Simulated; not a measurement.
Entries from a set of simulations; values are calculated unless marked as measured.

### Lattice dynamics of TiGe (model cell, started as rocksalt type)

Symmetry: Fm-3m, No. 225, cubic system. The conventional cell has a = 5.194 Å, b = 5.194 Å, c = 5.194 Å, α = 90.00°, β = 90.00°, γ = 90.00°. Nearest to Ti lie 6 Ge at 2.60 Å. Nearest to Ge lie 6 Ti at 2.60 Å. Farther neighbours are not listed.

```yaml
method: DFT PBE, scalar-relativistic, plane waves, PAW
program: unnamed code
settings_of_one_run: cutoff 420 eV, 12×12×12 k-mesh, 4×4×4 q-mesh, Methfessel-Paxton occupations, smearing width 0.15 eV
cost: 1 run, 5.1 min in all on 4 threads of Arm Neoverse V1, shared host (the runs of this entry)
notes: The structure was built from a prototype and need not be the compound’s stable phase. With no gap, or one that is small against the smearing, the frequencies hang on the k mesh and the smearing, most of all near Kohn anomalies. The starting cell was built on a prototype and not taken from a measurement, so the phase need not exist. These are harmonic frequencies at zero temperature: anharmonic shifts, linewidths and thermal expansion are left out.
space_group_within_0p01_a: Fm-3m
volume_per_atom: 17.5 Å³
electronic_character: no gap on this mesh
highest_optical_mode_at_the_zone_centre_no_lo_to_term: 287 cm⁻¹
lowest_optical_zone_centre_mode: 287 cm⁻¹
lowest_mode_on_the_q_mesh_acoustic_modes_at_gamma_apart: 63.6 cm⁻¹
highest_frequency_on_the_path_or_at_a_solved_wavevector: 287 cm⁻¹
zero_point_energy_per_atom: 36.8 meV
heat_capacity_at_300_k: 23.0 J/(mol atoms K)
vibrational_entropy_at_300_k: 29.2 J/(mol atoms K)
debye_temperature_second_moment: 388 K
imaginary_modes_on_the_4x4x4_q_mesh: none
```

The structure is a minimum as far as tested: no mode is imaginary at the 8 irreducible wavevectors of the 4×4×4 mesh, and the softest away from the acoustic zeros lies at 64 cm⁻¹. The optical modes at Γ form one degenerate level at 287 cm⁻¹.

[Logs are printed without paths, hosts, clocks, repeated set-up lines and the standing remarks that a program may print on its own settings, such as how far it seeks lower states.]

[Hosts, paths, dates, database ids (printed as entryN), source tags and the programs' standing remarks are cut or masked in the printed files.]
